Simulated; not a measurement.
# Lattice dynamics of Ba(110) slab, 3 layers

How does Ba(110) slab, 3 layers vibrate, and is this structure a minimum?

Calculated with an electronic-structure code; DFT LDA, scalar-relativistic, plane waves, PAW; PAW set soft_1.

## (1) Starting point

The cell holds 3 atoms: 3 Ba. Its edges and angles: a = 4.347 Å, b = 4.347 Å, c = 20.099 Å, α = 90.0°, β = 90.0°, γ = 70.5°. It derives from Ba. Vacuum lies along c.

## (2) Bringing the structure to rest

The cell and atoms are relaxed, since residual forces and stress would shift the frequencies.

The program solves this slab on a cell height of its own, 38.0 Å, in place of the one typed.

input.yaml

```yaml
crystal:
  lattice:
    - [2.51, 3.54968, 0.0]
    - [-2.51, 3.54968, 0.0]
    - [0.0, 0.0, 20.09935]
  atoms:
    - { symbol: Ba, position: [0.0, 0.0, 0.323394] }
    - { symbol: Ba, position: [0.5, 0.5, 0.5] }
    - { symbol: Ba, position: [0.0, 0.0, 0.676606] }
  periodic: [true, true, false]
kpoints:
  mp_grid: { grid: [10, 10, 1] }
hamiltonian:
  xc: lda
  pseudopotentials: { kind: paw, paw: { folder: soft_1 }, xc_functional: pbe }
scf:
  occupations: { method: gaussian, width: 0.1 }
output:
  forces: true
  stress: true
  eigenvalues: true
  write_density: true
  write_potential: true
  elf: true
  volumetric_format: npy
relax:
  adjacent_minimum: "off"
  f_tol: 0.005
  max_steps: 80
  cell: { stress_2d_tol: 0.02 }
```

Run with:

```
dft run input.yaml --threads 8 --pin off --max-ram 16384MiB --backend cpu --events-out ev --progress --plain --runs-dir out
```

Numbers of over 12 decimals in the logs are rounded to 6 here.

The program printed:

```text
Warning: crystal.periodic: the lattice vector that does not repeat stood 0.000° off the slab's normal, 20.099 Å along it as the deck builds it. The run solves the slab on a vector along the normal, 37.999 Å long, with every atom where it was (on the deck's vector they left 13.00 Å outside them, and the widest stretch free of ions among them is 3.55 Å). A fractional position that the run reports is one of the run's ce [...]
crystal.periodic: the lattice vector that does not repeat stood 0.000° off the slab's normal, 20.099 Å along it as the deck builds it. The run solves the slab on a vector along the normal, 37.999 Å long, with every atom where it was (on the deck's vector they left 13.00 Å outside them, and the widest stretch free of ions among them is 3.55 Å). A fractional position that the run reports is one of the run's cell, which [...]
Engine: dft, aarch64-unknown-linux-gnu
Pseudopotentials: kind: paw
Pseudopotential: Ba, paw, valence charge 10, recommended cutoff 420 eV (normal), soft_1/Ba.paw
Functional definition: SPW92
  exchange = slater_x
  correlation = pw_c
Crystal: 3 atoms, lattice volume = 677.113 Å³
Basis set: ecut = 420 eV, 13245 PW (Γ)
Bands: 19, of which v1, the nominal top of the filled ones, is band 15 counted from 1 (14 counted from 0)
Symmetry: 8 space group operations
Space group: Cmmm (ITA 65), of the structure as read, at distance tolerance 8.8e-5 Å
k-points: 31 of 100
Non-local potential: Ba, projectors of the file, l = 0: 3, l = 1: 2, l = 2: 2, l = 3: 2
PAW form: soft (Blöchl's): semilocal exchange-correlation on the pseudo side does not see the compensation charge
PAW frozen core: Ba, regenerated for the run's functional, and the local potential with it (the file was generated under x = pbe(κ = 0.804, μ = 0.219515), c = pbe(β = 0.066725))
PAW one-centre angular grid: Ba, 194 points (default); XC on 64 Gauss nodes
Initial density: superposition of atomic densities (neutral atoms: chi_scale 0, normalization atom)
Initial wavefunctions: pseudopotential atomic-orbital guess
Functional: x = slater, c = lda
SCF iter   1: F=—  HF=-17339.007697 eV  |F-HF|=—  |Δ(HF+E_count)|=         —  Δρ=5.66e-3  dr2=6.91e0  ethr=3.10e-3  ⟨swp⟩=17.4  Hψ=6651  notcnv=0
preconditioner: auto → LDOS  [metal: Δε(μ)=0.068 eV  Ē_g=1.471 eV  σ=0.100 eV  W_gap=0.36  n_scr=46 (ndim 8)  ℏωp=3.5 eV  f_vac=0.636  D(μ)=2.01/eV (n_scr^D=8)  β→1.0]
SCF iter   2: F=—  HF=-17341.075880 eV  |F-HF|=—  |Δ(HF+E_count)|=    2.07e0  Δρ=1.30e-2  dr2=4.80e1  ethr=3.10e-3  ⟨swp⟩=7.4  Hψ=2023  notcnv=0  defer=10  recentre
SCF iter   3: F=—  HF=-17338.314741 eV  |F-HF|=—  |Δ(HF+E_count)|=    2.76e0  Δρ=2.64e-3  dr2=1.04e0  ethr=3.10e-3  ⟨swp⟩=6.4  Hψ=2057  notcnv=1  defer=1
SCF iter   4: F=—  HF=-17338.182736 eV  |F-HF|=—  |Δ(HF+E_count)|=   1.32e-1  Δρ=1.15e-3  dr2=2.06e-1  ethr=3.10e-3  ⟨swp⟩=2.6  Hψ=937  notcnv=0
SCF iter   5: F=—  HF=-17338.156037 eV  |F-HF|=—  |Δ(HF+E_count)|=   2.67e-2  Δρ=4.10e-4  dr2=2.25e-2  ethr=6.85e-4  ⟨swp⟩=3.6  Hψ=993  notcnv=0  defer=3
SCF iter   6: F=—  HF=-17338.151905 eV  |F-HF|=—  |Δ(HF+E_count)|=   4.13e-3  Δρ=2.70e-4  dr2=2.34e-3  ethr=7.50e-5  ⟨swp⟩=2.9  Hψ=1053  notcnv=0  defer=1
SCF iter   7: F=—  HF=-17338.151778 eV  |F-HF|=—  |Δ(HF+E_count)|=   1.28e-4  Δρ=5.69e-5  dr2=6.47e-4  ethr=7.80e-6  ⟨swp⟩=2.5  Hψ=805  notcnv=0  defer=1
SCF iter   8: F=—  HF=-17338.151735 eV  |F-HF|=—  |Δ(HF+E_count)|=   4.29e-5  Δρ=3.05e-5  dr2=1.48e-5  ethr=2.16e-6  ⟨swp⟩=2.2  Hψ=887  notcnv=0
SCF iter   9: F=—  HF=-17338.151767 eV  |F-HF|=—  |Δ(HF+E_count)|=   3.20e-5  Δρ=9.02e-6  dr2=2.64e-6  ethr=4.93e-8  ⟨swp⟩=3.5  Hψ=1321  notcnv=0
SCF iter  10: F=—  HF=-17338.151767 eV  |F-HF|=—  |Δ(HF+E_count)|=   1.12e-7  Δρ=4.87e-6  dr2=9.25e-7  ethr=8.80e-9  ⟨swp⟩=2.5  Hψ=929  notcnv=0
iter 11 did not close the SCF: its close was put off until two iterations running show no level that it waits for move by more than its bar (scf_convergence_deferred on its scf_iter line)
SCF iter  11: F=-17338.151767 eV  HF=-17338.151767 eV  |F-HF|=2.42e-8  |Δ(HF+E_count)|=   1.18e-7  Δρ=5.61e-7  dr2=2.87e-8  ethr=3.33e-10  ⟨swp⟩=22.2  Hψ=7371  notcnv=0
iter 12 did not close the SCF: its close was put off until two iterations running show no level that it waits for move by more than its bar (scf_convergence_deferred on its scf_iter line)
SCF iter  12: F=-17338.151767 eV  HF=-17338.151767 eV  |F-HF|=9.31e-10  |Δ(HF+E_count)|=   2.00e-9  Δρ=4.06e-7  dr2=1.51e-9  ethr=9.57e-11  ⟨swp⟩=9.3  Hψ=4284  notcnv=0
SCF iter  13: F=-17338.151767 eV  HF=-17338.151767 eV  |F-HF|=1.82e-11  |Δ(HF+E_count)|=  3.64e-10  Δρ=4.83e-8  dr2=3.31e-11  ethr=5.02e-12  ⟨swp⟩=8.3  Hψ=3812  notcnv=0
SCF 1 converged in 13 iterations: F = -17338.151767 eV  dr2 = 3.31e-11
  greatest PAW one-centre occupation: 0.961 electrons in one spin orbital (limit 2), on the Ba atom at site 2 (counted from 0), in its partial waves of l = 0
relax step   1: F+E_penalty+E_count = -17338.15176688 eV  Δ(F+E_penalty+E_count) = +0.000e0 eV  max|allowed force component| = 1.980e-1 eV/Å  Δτ_max = 0.0000 Å  P = -1.472 N/m  Ω = 677.113 Å³  fix = [c, alpha, beta]  reactions: c +0.000 N/m  (13 SCF iters, dr2 threshold 1.00e-7 eV, accepted)
Crystal: 3 atoms, lattice volume = 665.206 Å³
Basis set: ecut = 420 eV, 12973 PW (Γ)
Initial density: handed on by an earlier stage of this run
Initial wavefunctions: those handed on with the density
iter 1 solved again at ethr=6.10e-4 eV; its pass at ethr=3.10e-3 eV (dr2=1.83e-1 eV) is discarded
SCF iter   1: F=—  HF=-17338.222546 eV  |F-HF|=—  |Δ(HF+E_count)|=         —  Δρ=1.03e-3  dr2=1.75e-1  ethr=6.10e-4  ⟨swp⟩=2.0  Hψ=4816  notcnv=0
preconditioner: auto → LDOS  [metal: Δε(μ)=0.016 eV  Ē_g=1.325 eV  σ=0.100 eV  W_gap=0.09  n_scr=46 (ndim 8)  ℏωp=3.5 eV  f_vac=0.660  D(μ)=3.59/eV (n_scr^D=10)  β→1.0]
SCF iter   2: F=—  HF=-17338.211535 eV  |F-HF|=—  |Δ(HF+E_count)|=   1.10e-2  Δρ=5.59e-4  dr2=2.49e-2  ethr=5.84e-4  ⟨swp⟩=2.5  Hψ=817  notcnv=0
SCF iter   3: F=—  HF=-17338.209205 eV  |F-HF|=—  |Δ(HF+E_count)|=   2.33e-3  Δρ=1.32e-4  dr2=9.44e-4  ethr=8.28e-5  ⟨swp⟩=2.5  Hψ=950  notcnv=0
SCF iter   4: F=—  HF=-17338.209144 eV  |F-HF|=—  |Δ(HF+E_count)|=   6.05e-5  Δρ=3.65e-5  dr2=3.40e-5  ethr=3.15e-6  ⟨swp⟩=2.4  Hψ=875  notcnv=0
SCF iter   5: F=—  HF=-17338.209185 eV  |F-HF|=—  |Δ(HF+E_count)|=   4.01e-5  Δρ=2.02e-5  dr2=1.09e-5  ethr=1.13e-7  ⟨swp⟩=2.6  Hψ=1085  notcnv=0
SCF iter   6: F=—  HF=-17338.209183 eV  |F-HF|=—  |Δ(HF+E_count)|=   1.83e-6  Δρ=3.51e-6  dr2=5.29e-7  ethr=3.64e-8  ⟨swp⟩=2.2  Hψ=977  notcnv=0
[...]
iter 7 did not close the SCF: its close was put off until two iterations running show no level that it waits for move by more than its bar (scf_convergence_deferred on its scf_iter line)
SCF iter   7: F=-17338.295355 eV  HF=-17338.295355 eV  |F-HF|=1.35e-7  |Δ(HF+E_count)|=   4.72e-7  Δρ=2.63e-6  dr2=2.59e-7  ethr=1.00e-9  ⟨swp⟩=18.1  Hψ=7284  notcnv=0
iter 8 did not close the SCF: its close was put off until two iterations running show no level that it waits for move by more than its bar (scf_convergence_deferred on its scf_iter line)
SCF iter   8: F=-17338.295355 eV  HF=-17338.295355 eV  |F-HF|=3.64e-11  |Δ(HF+E_count)|=   2.08e-9  Δρ=5.67e-7  dr2=2.96e-9  ethr=8.63e-10  ⟨swp⟩=10.7  Hψ=5131  notcnv=0
SCF iter   9: F=-17338.295355 eV  HF=-17338.295355 eV  |F-HF|=5.24e-10  |Δ(HF+E_count)|=  9.35e-10  Δρ=1.49e-7  dr2=9.50e-10  ethr=9.87e-12  ⟨swp⟩=8.4  Hψ=3974  notcnv=0
the search or the solves at the SCF's close seem to have found levels that the self-consistency loop had missed (the run counts 1). By its estimate they hold under 1e-12 electrons; where the run keeps them, the occupations were computed again with them
SCF 3 converged in 9 iterations: F = -17338.295355 eV  dr2 = 9.50e-10
  greatest PAW one-centre occupation: 0.961 electrons in one spin orbital (limit 2), on the Ba atom at site 1 (counted from 0), in its partial waves of l = 0
relax step   3: F+E_penalty+E_count = -17338.29535500 eV  Δ(F+E_penalty+E_count) = -8.617e-2 eV  max|allowed force component| = 3.483e-2 eV/Å  Δτ_max = 0.1942 Å  P = -0.364 N/m  Ω = 619.982 Å³  energy of the carried Pulay correction = +3.974e-4 eV  fix = [c, alpha, beta]  reactions: c +0.000 N/m  (9 SCF iters, dr2 threshold 3.00e-7 eV, accepted)
[...]
relax step   4: F+E_penalty+E_count = -17338.30343500 eV  Δ(F+E_penalty+E_count) = -8.080e-3 eV  max|allowed force component| = 2.396e-2 eV/Å  Δτ_max = 0.0310 Å  P = -0.067 N/m  Ω = 604.540 Å³  energy of the carried Pulay correction = +5.109e-4 eV  fix = [c, alpha, beta]  reactions: c +0.000 N/m  (6 SCF iters, dr2 threshold 1.62e-7 eV, accepted)
[...]
relax step   5: F+E_penalty+E_count = -17338.30732150 eV  Δ(F+E_penalty+E_count) = -3.886e-3 eV  max|allowed force component| = 8.748e-3 eV/Å  Δτ_max = 0.0678 Å  P = -0.078 N/m  Ω = 600.309 Å³  energy of the carried Pulay correction = +5.425e-4 eV  fix = [c, alpha, beta]  reactions: c +0.000 N/m  (7 SCF iters, dr2 threshold 3.59e-8 eV, accepted)
[...]
relax step   6: F+E_penalty+E_count = -17338.30761385 eV  Δ(F+E_penalty+E_count) = -2.924e-4 eV  max|allowed force component| = 1.216e-3 eV/Å  Δτ_max = 0.0102 Å  P = -0.012 N/m  Ω = 597.695 Å³  energy of the carried Pulay correction = +5.621e-4 eV  fix = [c, alpha, beta]  reactions: c +0.000 N/m  (6 SCF iters, dr2 threshold 6.14e-9 eV, accepted)
Initial wavefunctions: pseudopotential atomic-orbital guess (no wavefunctions were taken with the density)
iter 1 solved again at ethr=1.23e-7 eV; its pass at ethr=3.10e-3 eV (dr2=3.69e-5 eV) is discarded
SCF iter   1: F=—  HF=-17338.306748 eV  |F-HF|=—  |Δ(HF+E_count)|=         —  Δρ=2.25e-5  dr2=2.99e-7  ethr=1.23e-7  ⟨swp⟩=7.4  Hψ=9101  notcnv=0
preconditioner: auto → LDOS  [metal: Δε(μ)=0.059 eV  Ē_g=1.341 eV  σ=0.100 eV  W_gap=0.32  n_scr=24 (ndim 8)  ℏωp=3.7 eV  f_vac=0.665  D(μ)=4.11/eV (n_scr^D=12)  β→1.0]
SCF iter   2: F=—  HF=-17338.306896 eV  |F-HF|=—  |Δ(HF+E_count)|=   1.48e-4  Δρ=1.02e-6  dr2=6.71e-9  ethr=9.96e-10  ⟨swp⟩=3.9  Hψ=1456  notcnv=0
SCF iter   3: F=—  HF=-17338.306896 eV  |F-HF|=—  |Δ(HF+E_count)|=   8.77e-9  Δρ=3.27e-7  dr2=1.42e-9  ethr=2.24e-11  ⟨swp⟩=3.0  Hψ=1295  notcnv=0
SCF iter   4: F=—  HF=-17338.306896 eV  |F-HF|=—  |Δ(HF+E_count)|=  1.53e-10  Δρ=9.26e-8  dr2=5.71e-11  ethr=4.74e-12  ⟨swp⟩=2.6  Hψ=1066  notcnv=0
SCF iter   5: F=—  HF=-17338.306896 eV  |F-HF|=—  |Δ(HF+E_count)|=  2.91e-11  Δρ=2.08e-8  dr2=5.96e-12  ethr=1.00e-12  ⟨swp⟩=2.1  Hψ=873  notcnv=0
SCF iter   6: F=-17338.306896 eV  HF=-17338.306896 eV  |F-HF|=3.64e-12  |Δ(HF+E_count)|=  1.82e-11  Δρ=5.69e-9  dr2=6.49e-13  ethr=1.00e-12  ⟨swp⟩=9.4  Hψ=3648  notcnv=0
SCF 7 converged in 6 iterations: F = -17338.306896 eV  dr2 = 6.49e-13
relax step   7: F+E_penalty+E_count = -17338.30689579 eV  Δ(F+E_penalty+E_count) = +7.181e-4 eV  max|allowed force component| = 1.287e-3 eV/Å  Δτ_max = 0.0000 Å  P = -0.011 N/m  Ω = 597.695 Å³  fix = [c, alpha, beta]  reactions: c +0.000 N/m  stress off target by 1.45e-2 N/m on what of the cell is left free  SCF on the basis re-selected at this cell (its energy is not comparable with the rows above)  (6 SCF iters)
basis re-selected at this cell: Δ(F+E_penalty+E_count) = +7.181e-4 eV, ΔP = +0.001 N/m vs the last step (what re-selecting the basis moved, of the pressure what is left beyond the Pulay correction that the steps carried, after the strain that the cell walked since its last selection, with what the two solves' SCF thresholds leave and, on support functions, any second-order correction that the steps lacked; it is no m [...]
WARN: The output density's exchange-correlation potential varies sharply where the density is thin. Do not read a vacuum level from v_tot or v_xc, or from such a field of the output density. On a cell that repeats whose density bears no net charge and no dipole along the vacuum's axis use v_es (v_loc + v_h of the components); under efield.dipole_correction with no amplitude use v_es + v_field, which holds any externa [...]
SCF converged after 6 iterations
Free energy (F): -17338.306896 eV
Harris-Foulkes:  -17338.306896 eV  (|F-HF|=3.64e-12)
Internal energy: -17338.286342 eV  (E = F + TS)
E sigma→0 (E₀):  -17338.296619 eV
Entropy (-TS):   -0.020554 eV (-6.851 meV/atom)
Fermi energy:    -2.556515 eV
--- Per-component energies (eV) ---
  E_band       = -507.548684
  E_kinetic    = 473.557893
  E_local      = -33560.515724  (includes V_loc(G=0)·N_el)
  E_nonlocal   = 289.423820
  E_hartree    = 16401.086663
  E_xc         = -584.127445
  E_vxc        = -378.683698  (∫ρ·V_xc dr)
  E_paw        = -15082.775958  (= ΣΔE_a)
  E_vpaw       = -133.504414  (= ΣTr[D̂ρ^β])
  E_aug_tail   = -0.000011  (compensation charges beyond the density's cutoff)
  E_ewald      = 14724.216860
  E_core_change = 0.847560  (= ΣΔE_core)
  E_smearing   = -0.020554  (= −TS)
  E_closure    = 0.000000  (closes the sum)
  Σ components = -17338.306896   (vs F -17338.306896, Δ=0.00e0)
--- Forces (eV/Å), atoms counted from 1 ---
  atom   1  Ba     0.00000000     0.00000000    -0.00128742
  atom   2  Ba     0.00000000    -0.00000000     0.00000000
  atom   3  Ba     0.00000000    -0.00000000     0.00128742
  max |Σ_I F_I| component: 3.31e-24 eV/Å
--- 2D stress c σ (N/m, compression-positive) ---
       -0.007307       0.000000       0.000000
        0.000000      -0.014488       0.000000
        0.000000       0.000000       0.000000
  P = ½ c Tr σ = -0.0109 N/m
--- Band table (eV; the first three rows and the last of 31) ---
  k-point 0: bands = [... 11 lower, -15.9699, -5.2133, -4.5514, -3.8610, -2.2690, -2.1840, -1.7082, -1.4316]
  k-point 1: bands = [... 11 lower, -15.9956, -5.0391, -4.3863, -3.6850, -2.2479, -2.1328, -1.7437, -1.5050]
  k-point 2: bands = [... 11 lower, -16.0286, -4.5730, -3.9748, -3.2616, -2.2408, -2.0611, -1.8568, -1.7551]
  k-point 30: bands = [... 11 lower, -16.1806, -3.4784, -3.2460, -3.2420, -3.1165, -2.4749, -1.4947, -1.2280]
--- Relaxed structure (6 steps of the walk, 6 accepted, 1 SCFs on fresh bases) ---
  F+E_penalty+E_count = -17338.30689579 eV   max|allowed force component| = 1.287e-3 eV/Å   (the final SCF, on the basis selected at the relaxed cell)
  cell:  # Å, volume = 597.6949 Å³
    - [2.288367, 3.436810, 0.0]
    - [-2.288367, 3.436810, 0.0]
    - [0.0, 0.0, 37.998663]
  atoms:
    - { symbol: Ba, position: [0, 0, 0.176135] }
    - { symbol: Ba, position: [0.500000, 0.500000, 0.264474] }
    - { symbol: Ba, position: [0, 0, 0.352814] }
```

Wall time 33 s (8 threads of Arm Neoverse V2, shared host); peak memory 1.3 GiB; 4.2 min of CPU time.

Relaxation path:

```
step  energy less that of the first step (eV)  largest force component (eV/Å)  volume (Å³)
   1                                   0.0000                          0.1980       677.11
   2                                  -0.0574                          0.1381       665.21
   3                                  -0.1436                          0.0348       619.98
   4                                  -0.1517                          0.0240       604.54
   5                                  -0.1556                          0.0087       600.31
   6                                  -0.1558                          0.0012       597.69
  7*                                  -0.1551                          0.0013       597.69
```

Relaxation steps marked * repeat the geometry before them on a plane-wave basis chosen anew for their cell, so energy and pressure can jump there.

The run keeps the 8 symmetry operations that it works with, so distortions that break them were not tested.

```
cell as run  before  after  change
      a (Å)   4.347  4.129  -5.0 %
      b (Å)   4.347  4.129  -5.0 %
      γ (°)   70.53  67.31  -4.6 %
```

The atoms that moved most (Å, along periodic axes as changes of fractional coordinates times the final cell, across vacuum about the mean position):

```
atom     dx     dy      dz  length
 Ba3  0.000  0.000  -0.193   0.193
 Ba1  0.000  0.000   0.193   0.193
```

The relaxed structure:

```xyz
3
Lattice="2.2884 3.4368 0.0000 -2.2884 3.4368 0.0000 0.0000 0.0000 37.9987" Properties=species:S:1:pos:R:3
Ba    0.0000    0.0000    6.6929
Ba    0.0000    3.4368   10.0497
Ba    0.0000    0.0000   13.4065
```

This step gave:

```
gap on the k-mesh : 0 eV
area per atom     : 5.243 Å²
```

Electrostatic potential energy in the ac plane at fractional y = 0.000, with atoms of Ba within 0.2 Å of it. With pseudopotentials it is smooth inside the atoms' cores, unlike the true potential.

Values in eV, 24 rows by 14 columns, each cell a mean:
```
  0   0   0   0   0   0   0   0   0   0   0   0   0   0
  0   0   0   0   0   0   0   0   0   0   0   0   0   0
  0   0   0   0   0   0   0   0   0   0   0   0   0   0
  0   0   0   0   0   0   0   0   0   0   0   0   0   0
  0   0   0   0   0   0   0   0   0   0   0   0   0   0
  0   0   0   0   0   0   0   0   0   0   0   0   0   0
  0   0   0   0   0   0   0   0   0   0   0   0   0   0
  0   0   0   0   0   0   0   0   0   0   0   0   0   0
  0   0   0   0   0   0   0   0   0   0   0   0   0   0
  0   0   0   0   0   0   0   0   0   0   0   0   0   0
  0   0   0   0   0   0   0   0   0   0   0   0   0   0
  0   0   0   0   0   0   0   0   0   0   0   0   0   0
  0   0   0   0   0   0   0   0   0   0   0   0   0   0
  0   0   0   0   0   0   0   0   0   0   0   0   0   0
-11 -10  -7  -5  -3  -2  -1  -1  -1  -2  -3  -5  -8 -10
-37 -36 -34 -23  -9  -5  -2  -2  -3  -6 -13 -27 -36 -37
 -8  -7  -5  -3  -2  -1   0   0   0  -1  -2  -4  -6  -8
  0  -1  -1  -1  -1  -2  -2  -2  -2  -2  -1  -1  -1   0
 -4  -3  -3  -2  -1  -1   0   0   0  -1  -1  -2  -3  -4
-35 -34 -30 -21  -9  -4  -2  -2  -3  -5 -12 -25 -32 -34
-17 -16 -12  -8  -4  -2  -1  -1  -2  -3  -5  -9 -14 -16
 -1  -1  -1  -1   0   0   0   0   0   0   0  -1  -1  -1
  0   0   0   0   0   0   0   0   0   0   0   0   0   0
  0   0   0   0   0   0   0   0   0   0   0   0   0   0
```
Columns run along a (4.1 Å; values clipped at the 3rd and 97th percentile), rows up along c (38.0 Å). Atoms in or near the plane, at fractional coordinates: Ba at (0.00, 0.18), Ba at (0.00, 0.35).

ELF in the ac plane at fractional y = 0.000, with atoms of Ba within 0.2 Å of it. It is the smooth field of the valence electrons, not physical close to the nuclei.

Ten even steps from '_' (0.00) to '@' (0.81), each cell a mean:
```
____________________________
____________________________
____________________________
____________________________
____________________________
____________________________
____________________________
____________________________
____________________________
____________________________
____________________________
____________________________
____________________________
__________..........________
====--::....::::::....::====
==++@@@@++::......::##@@%%++
====--::::--======--::----==
====--::............::::--==
----::::::--======--::::----
==++@@%%==::..::..::**@@%%++
****++==::..::::....::==++**
________............________
____________________________
____________________________
```
Columns run along a (4.1 Å), rows up along c (38.0 Å). Atoms in or near the plane, at fractional coordinates: Ba at (0.00, 0.18), Ba at (0.00, 0.35).

Valence density in the ac plane at fractional y = 0.000, with atoms of Ba within 0.2 Å of it. It is the smooth field of the valence electrons, not physical close to the nuclei.

Ten steps, logarithmic in the rise over the least value, from '0' (0.0 e/Å³) to '9' (1.2 e/Å³), each cell a mean:
```
00000000000000
00000000000000
00000000000000
00000000000000
00000000000000
00000000000000
00000000000000
00000000000000
00000000000000
00000000000000
00000000000000
00000000000000
00000000000000
00000000000000
76543222223466
99986433457999
66543333334456
33333333333333
44433333333344
99986433457999
88764322234678
00000000000000
00000000000000
00000000000000
```
Columns run along a (4.1 Å), rows up along c (38.0 Å). Atoms in or near the plane, at fractional coordinates: Ba at (0.00, 0.18), Ba at (0.00, 0.35).

[end of part 1 of 3]

[Logs are printed without paths, hosts, clocks, repeated set-up lines and the standing remarks that a program may print on its own settings, such as how far it seeks lower states.]

[Hosts, paths, dates, database ids (printed as entryN), source tags and the programs' standing remarks are cut or masked in the printed files.]
